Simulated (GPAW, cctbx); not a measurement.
# Reading charge transfer from structure factors

H6OsPb2, Fm-3m (no. 225), a = 7.6136 Å, b = 7.6136 Å, c = 7.6136 Å, α = 90.00°, β = 90.00°, γ = 90.00°.

```
atom  mult.       x    y    z
 Pb1      8     1/4  3/4  3/4
 Os1      4       0    0    0
  H1     24  0.7723    0    0
```

The cell comes from substitution in a known structure type and wasn't matched to any measured phase.

Absolute values of the static structure factors of the conventional cell from DFT (PBE, GPAW) against free spherical atoms, in electrons:

```
hkl  d (Å)  free atoms  crystal
111  4.396      285.84   287.58
020  3.807      317.18   315.12
022  2.692      822.95   821.82
131  2.296      250.97   250.02
222  2.198      298.26   301.88
040  1.903      760.94   762.78
133  1.747      230.23   229.27
042  1.702      266.17   266.20
242  1.554      701.17   700.86
333  1.465      215.15   214.40
```

**Question.** Which way does charge move, and which reflections show it best?

Project each element's phase sum on the total phase. |F| rises if density moves to atoms that scatter in phase and falls if it moves to atoms that scatter against it; the rule is for low angles, since changes of shape take over beyond. Where all elements are in phase the terms compete, and the compactness of the donor's and the acceptor's density matters too.

| hkl | Pb in phase | Os in phase | H in phase | change (e) | (%) |
| --- | --- | --- | --- | --- | --- |
| 111 | 0.0 | +4.0 | +3.4 | +1.73 | +0.6 |
| 020 | +8.0 | -4.0 | -8.3 | -2.06 | -0.6 |
| 022 | +8.0 | +4.0 | -7.4 | -1.13 | -0.1 |
| 131 | 0.0 | +4.0 | -1.0 | -0.95 | -0.4 |
| 222 | +8.0 | -4.0 | +23.1 | +3.63 | +1.2 |
| 040 | +8.0 | +4.0 | +22.8 | +1.85 | +0.2 |
| 133 | 0.0 | +4.0 | -5.4 | -0.96 | -0.4 |
| 042 | +8.0 | -4.0 | -7.1 | +0.02 | 0.0 |

Low-angle reflections that set elements apart and change by more than 0.05 e: 111, 020, 022, 131, 222 and 133 (042 hardly moves and tells little). The signs fit a gain of density on H and a loss on Pb and Os. The best witness is 222, +1.2 %, where H enters with +23.1. The real-space density agrees: Voronoi charges Pb +0.29, Os +0.07, H -0.11 e. The shortest bond, Os–H, has Δρ = -0.17 e/Å³ at its midpoint, a depletion.

Measured cost of the runs behind these results (H6OsPb2), on shared hosts:

| program | run | level | atoms | k-mesh | cutoff | hardware | wall time |
| --- | --- | --- | --- | --- | --- | --- | --- |
| GPAW | relaxation | PBE | 9 | 5×5×5 | 670 eV | 4 MPI ranks of Arm Neoverse V2 | 80 s |
| GPAW | SCF and density | PBE | 9 | 5×5×5 | 550 eV | 4 MPI ranks of Arm Neoverse V2 | 11 s |
| cctbx | structure factors | – | – | – | – | 1 thread of Arm Neoverse V2 | 0.4 s |

Each time is that of one step. Some steps read the files of earlier runs, which need not all be listed here.

[Outputs are excerpts: Python notices, other lines and further rows are left out; steps that failed or that the build refused (PBEsol, TPSS) are not shown.]

[Logs are printed without paths, hosts, clocks, repeated set-up lines and the standing remarks that a program may print on its own settings, such as how far it seeks lower states.]
